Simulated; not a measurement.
Computed results, one entry a study.

## Core levels around V_B-H2 in BP (F-43m)

The cell holds 65 atoms: 31 B, 32 P and 2 H. Cell: a = 8.982 Å, b = 8.982 Å, c = 8.982 Å, α = 90.0°, β = 90.0°, γ = 90.0°. It derives from BP (space group F-43m). Nearest the centre at fractional (0.500, 0.500, 0.500): H64 at 0.80 Å, H65 at 0.80 Å, P46 at 2.05 Å, P53 at 2.05 Å, P8 at 2.12 Å, P31 at 2.12 Å, B42 at 3.16 Å, B50 at 3.17 Å.

* method: plane-wave PAW DFT, LDA; core-level binding energies by total-energy differences with a full core hole, atom by atom
* program: unnamed code
* settings: cutoff 420 eV, 1×1×1 k-mesh, smearing width 0.01 eV, host energy dense -438.319 eV/atom, host miss at planned k 0.110397 eV/atom, planned k 1x1x1 Gamma-centred, labelled P_a: 62, B_b: 0, P_c: 45, P_d: 7, B_e: 41, B_f: 33, P_g: 15, PAW set soft 2, cell from the host's, relaxed in a run of its own
* cost: 1 run, 99 s in all on 4 threads of Arm Neoverse V1, shared host (the runs of this entry)
* notes: In doubt: the core-hole state may not be the lowest, which bears on core levels. The run is spin-polarised, with a total moment of 1.00 μB a cell (absolute 1.07). One k-point samples the zone, so gaps and level spacings can miss the band edges. Limits: sampling at the zone centre alone can move energies of charged and open-shell states by tenths of an eV or more in cells of this size; the images are only 9.0 Å apart; LDA makes the gap too small and tends to spread out bound carriers.
* shift of P 2p on P46, 2.0 Å from the centre: -1.28 eV
* shift of B 1s on B42, 3.2 Å from the centre: -0.10 eV
* shift of B 1s on B34, 3.2 Å from the centre: -0.05 eV
* shift of P 2p on P16, 3.7 Å from the centre: -0.01 eV

The largest shift is -1.28 eV, on P46: a lower binding energy, as for an atom that has gained charge or whose hole is screened by the defect's electrons. Total-energy differences hold the final-state screening. The far atom is only some ångströms off, so it stands for the bulk roughly; holes see their images.

[Hosts, paths, dates, database ids (printed as entryN), source tags and the programs' standing remarks are cut or masked in the printed files.]
